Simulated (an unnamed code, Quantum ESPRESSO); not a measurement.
# Na3SBr (invented, antiperovskite type): band edges in two programs, part 2 of 6

How far can the band-edge numbers of Na3SBr (invented, antiperovskite type) be trusted? Compute them twice, with different programs.

Quantum ESPRESSO 7.5 and the unnamed code; DFT LDA, scalar-relativistic, plane waves, GBRV ultrasoft pseudopotentials (the session's first sound run).

So far, gap on the ground-state mesh (eV): step 2 (ground state, Quantum ESPRESSO) 2.40.

### 3. Bands over the whole zone, Quantum ESPRESSO

A mesh of 10×10×10 points at fixed density shows where the extrema lie and feeds the interpolation.

File nscf.in:

```
&CONTROL
  verbosity = 'high'
  calculation = 'nscf'
  prefix      = 'x'
  outdir      = './tmp'
  pseudo_dir  = './pseudo'
/
&SYSTEM
  nbnd = 31
  ibrav       = 0
  nat         = 5
  ntyp        = 3
  ecutwfc     = 45.0
  ecutrho     = 270.0
  occupations = 'fixed'
/
&ELECTRONS
  diago_full_acc = .true.
  diago_thr_init = 1.0d-9
  conv_thr         = 1.0d-12
  mixing_beta      = 0.7
  electron_maxstep = 100
/
ATOMIC_SPECIES
 Br     79.9040  Br.upf
 S      32.0600  S.upf
 Na     22.9898  Na.upf
CELL_PARAMETERS angstrom
     5.105596298    0.000000000    0.000000000
     0.000000000    5.105596298    0.000000000
     0.000000000    0.000000000    5.105596298
ATOMIC_POSITIONS crystal
 Br     0.000000000   0.000000000   0.000000000
 S      0.500000000   0.500000000   0.500000000
 Na     0.500000000   0.500000000   0.000000000
 Na     0.500000000   0.000000000   0.500000000
 Na     0.000000000   0.500000000   0.500000000
K_POINTS automatic
 10 10 10 0 0 0
```

Started as:

```console
> OMP_NUM_THREADS=1 mpirun -n 4 pw.x -nk 4 -in nscf.in > nscf.out
```

Log:

```text
[banner, memory and clock lines left out]
Program PWSCF v.7.5

     Atomic positions and unit cell read from directory:
     ./tmp/x.save/

     Message from routine setup:
     using ibrav=0 with symmetry is DISCOURAGED, use correct ibrav instead

     G-vector sticks info

     bravais-lattice index     =            0
     lattice parameter (alat)  =       9.6482  a.u.
     unit-cell volume          =     898.1234 (a.u.)^3
     number of atoms/cell      =            5
     number of atomic types    =            3
     number of electrons       =        40.00
     number of Kohn-Sham states=           31
     kinetic-energy cutoff     =      45.0000  Ry
     charge density cutoff     =     270.0000  Ry
     Exchange-correlation=  SLA  PZ   NOGX NOGC
                           (   1   1   0   0   0   0   0)

     celldm(1)=   9.648179  celldm(2)=   0.000000  celldm(3)=   0.000000
     celldm(4)=   0.000000  celldm(5)=   0.000000  celldm(6)=   0.000000

     crystal axes: (cart. coord. in units of alat)
               a(1) = (   1.000000   0.000000   0.000000 )
               a(2) = (   0.000000   1.000000   0.000000 )
               a(3) = (   0.000000   0.000000   1.000000 )

     reciprocal axes: (cart. coord. in units 2 pi/alat)
               b(1) = (  1.000000  0.000000  0.000000 )
               b(2) = (  0.000000  1.000000  0.000000 )
               b(3) = (  0.000000  0.000000  1.000000 )

     PseudoPot. # 1 for Br read from file:
     ./pseudo/Br.upf
     Pseudo is Ultrasoft + core correction, Zval =  7.0
     Using radial grid of  879 points,  6 beta functions with:
                l(1) =   0
                l(2) =   0
                l(3) =   1
                l(4) =   1
                l(5) =   2
                l(6) =   2
     Q(r) pseudized with  8 coefficients,  rinner =    1.100   1.100   1.100
                                                       1.100   1.100

     PseudoPot. # 2 for S  read from file:
     ./pseudo/S.upf
     Pseudo is Ultrasoft + core correction, Zval =  6.0
     Using radial grid of  907 points,  6 beta functions with:
                l(1) =   0
                l(2) =   0
                l(3) =   1
                l(4) =   1
                l(5) =   2
                l(6) =   2
     Q(r) pseudized with  8 coefficients,  rinner =    1.300   1.300   1.300
                                                       1.300   1.300

     PseudoPot. # 3 for Na read from file:
     ./pseudo/Na.upf
     Pseudo is Ultrasoft, Zval =  9.0
     Using radial grid of  819 points,  5 beta functions with:
                l(1) =   0
                l(2) =   0
                l(3) =   1
                l(4) =   1
                l(5) =   2
     Q(r) pseudized with  8 coefficients,  rinner =    1.250   1.250   1.250
                                                       1.250   1.250

     atomic species   valence    mass     pseudopotential
     Br                7.00    79.90400     Br( 1.00)
     S                 6.00    32.06000     S ( 1.00)
     Na                9.00    22.98980     Na( 1.00)

     48 Sym. Ops., with inversion, found

   Cartesian axes

     site n.     atom                  positions (alat units)
         1        Br     tau(   1) = (   0.0000000   0.0000000   0.0000000  )
         2        S      tau(   2) = (   0.5000000   0.5000000   0.5000000  )
         3        Na     tau(   3) = (   0.5000000   0.5000000   0.0000000  )
         4        Na     tau(   4) = (   0.5000000   0.0000000   0.5000000  )
         5        Na     tau(   5) = (   0.0000000   0.5000000   0.5000000  )

   Crystallographic axes

     site n.     atom                  positions (cryst. coord.)
         1        Br     tau(   1) = (  0.0000000  0.0000000  0.0000000  )
         2        S      tau(   2) = (  0.5000000  0.5000000  0.5000000  )
         3        Na     tau(   3) = (  0.5000000  0.5000000  0.0000000  )
         4        Na     tau(   4) = (  0.5000000  0.0000000  0.5000000  )
         5        Na     tau(   5) = (  0.0000000  0.5000000  0.5000000  )

     number of k points=    56
                       cart. coord. in units 2pi/alat
        k(    1) = (   0.0000000   0.0000000   0.0000000), wk =   0.0020000
        k(    2) = (   0.0000000   0.0000000   0.1000000), wk =   0.0120000
        k(    3) = (   0.0000000   0.0000000   0.2000000), wk =   0.0120000
        k(    4) = (   0.0000000   0.0000000   0.3000000), wk =   0.0120000
        k(    5) = (   0.0000000   0.0000000   0.4000000), wk =   0.0120000
        k(    6) = (   0.0000000   0.0000000  -0.5000000), wk =   0.0060000
        [...]

                       cryst. coord.
        k(    1) = (   0.0000000   0.0000000   0.0000000), wk =   0.0020000
        k(    2) = (   0.0000000   0.0000000   0.1000000), wk =   0.0120000
        k(    3) = (   0.0000000   0.0000000   0.2000000), wk =   0.0120000
        k(    4) = (   0.0000000   0.0000000   0.3000000), wk =   0.0120000
        k(    5) = (   0.0000000   0.0000000   0.4000000), wk =   0.0120000
        k(    6) = (   0.0000000   0.0000000  -0.5000000), wk =   0.0060000
        [...]

     Dense  grid:    67283 G-vectors     FFT dimensions: (  54,  54,  54)

     Smooth grid:    36449 G-vectors     FFT dimensions: (  45,  45,  45)

     The potential is recalculated from file :
     ./tmp/x.save/charge-density

     Starting wfcs are   23 randomized atomic wfcs +    8 random wfcs

     Band Structure Calculation
     Davidson diagonalization with overlap

     Computing kpt #:     1  of    14 on this pool

     Computing kpt #:     2  of    14 on this pool

     Computing kpt #:     3  of    14 on this pool

     Computing kpt #:     4  of    14 on this pool

     Computing kpt #:     5  of    14 on this pool

     Computing kpt #:     6  of    14 on this pool

     Computing kpt #:     7  of    14 on this pool

     Computing kpt #:     8  of    14 on this pool

     Computing kpt #:     9  of    14 on this pool

     Computing kpt #:    10  of    14 on this pool

     Computing kpt #:    11  of    14 on this pool

     Computing kpt #:    12  of    14 on this pool

     Computing kpt #:    13  of    14 on this pool

     Computing kpt #:    14  of    14 on this pool

     ethr =  1.00E-09,  avg # of iterations = 46.4

     End of band structure calculation

          k = 0.0000 0.0000 0.0000 (  4625 PWs)   bands (ev):

   -48.4577 -48.4539 -48.4539 -20.9976 -20.9976 -20.9976 -20.9840 -20.9840
   -20.9840 -20.9318 -20.9318 -20.9318 -12.0018  -8.7734  -0.2684  -0.2684
    -0.2684   1.0911   1.0911   1.0911   3.4944   6.1308   6.1308   9.0962
     9.0962   9.0962  10.4807  10.4807  10.4807  11.6361  11.6361

          k = 0.0000 0.0000 0.1000 (  4605 PWs)   bands (ev):

   -48.4576 -48.4540 -48.4539 -20.9971 -20.9971 -20.9971 -20.9841 -20.9841
   -20.9840 -20.9329 -20.9321 -20.9321 -11.9998  -8.7662  -0.3056  -0.2526
    -0.2526   0.9669   1.0716   1.0716   3.6800   6.1861   6.2438   9.0030
     9.0030   9.1470  10.3130  10.3199  10.3199  10.8090  11.8853

          k = 0.0000 0.0000 0.2000 (  4597 PWs)   bands (ev):

   -48.4573 -48.4542 -48.4539 -20.9958 -20.9958 -20.9957 -20.9846 -20.9846
   -20.9841 -20.9358 -20.9329 -20.9329 -11.9948  -8.7473  -0.3960  -0.2086
    -0.2086   0.6899   1.0180   1.0180   4.1424   6.3490   6.5126   8.8235
     8.8235   9.2976   9.9375   9.9563   9.9563   9.9717  12.2679

          k = 0.0000 0.0000 0.3000 (  4589 PWs)   bands (ev):

   -48.4570 -48.4546 -48.4539 -20.9940 -20.9940 -20.9937 -20.9854 -20.9854
   -20.9842 -20.9397 -20.9339 -20.9339 -11.9885  -8.7237  -0.4946  -0.1481
    -0.1481   0.4024   0.9453   0.9453   4.7404   6.6077   6.7108   8.6867
     8.6867   9.1639   9.5388   9.5702   9.5702   9.8092  11.8094

     [... levels at further points cut ...]
          k =-0.5000-0.5000-0.5000 (  4632 PWs)   bands (ev):

   -48.4552 -48.4552 -48.4552 -21.0030 -21.0030 -21.0030 -20.9997 -20.9720
   -20.9720 -20.9720 -20.9164 -20.9164 -11.9563  -8.5164  -0.4528  -0.4528
    -0.4528   0.2666   0.2666   0.2666   7.2788   7.2788   7.2788   7.8259
     7.8259   7.8259   9.6001  10.2262  12.4130  12.4130  12.9748

     highest occupied, lowest unoccupied level (ev):     1.0911    3.4944

     XML data file, pseudopotentials, collected wavefunctions
```

Numbers from this step:

| Quantity | Value |
| --- | --- |
| gap on the band mesh | 2.403 eV |

(Continued in part 3 of 6.)

[Launcher and loader lines and one remark on files are left out of these logs.]

[Logs are printed without paths, hosts, clocks, repeated set-up lines and the standing remarks that a program may print on its own settings, such as how far it seeks lower states.]

[Hosts, paths, dates, database ids (printed as entryN), source tags and the programs' standing remarks are cut or masked in the printed files.]
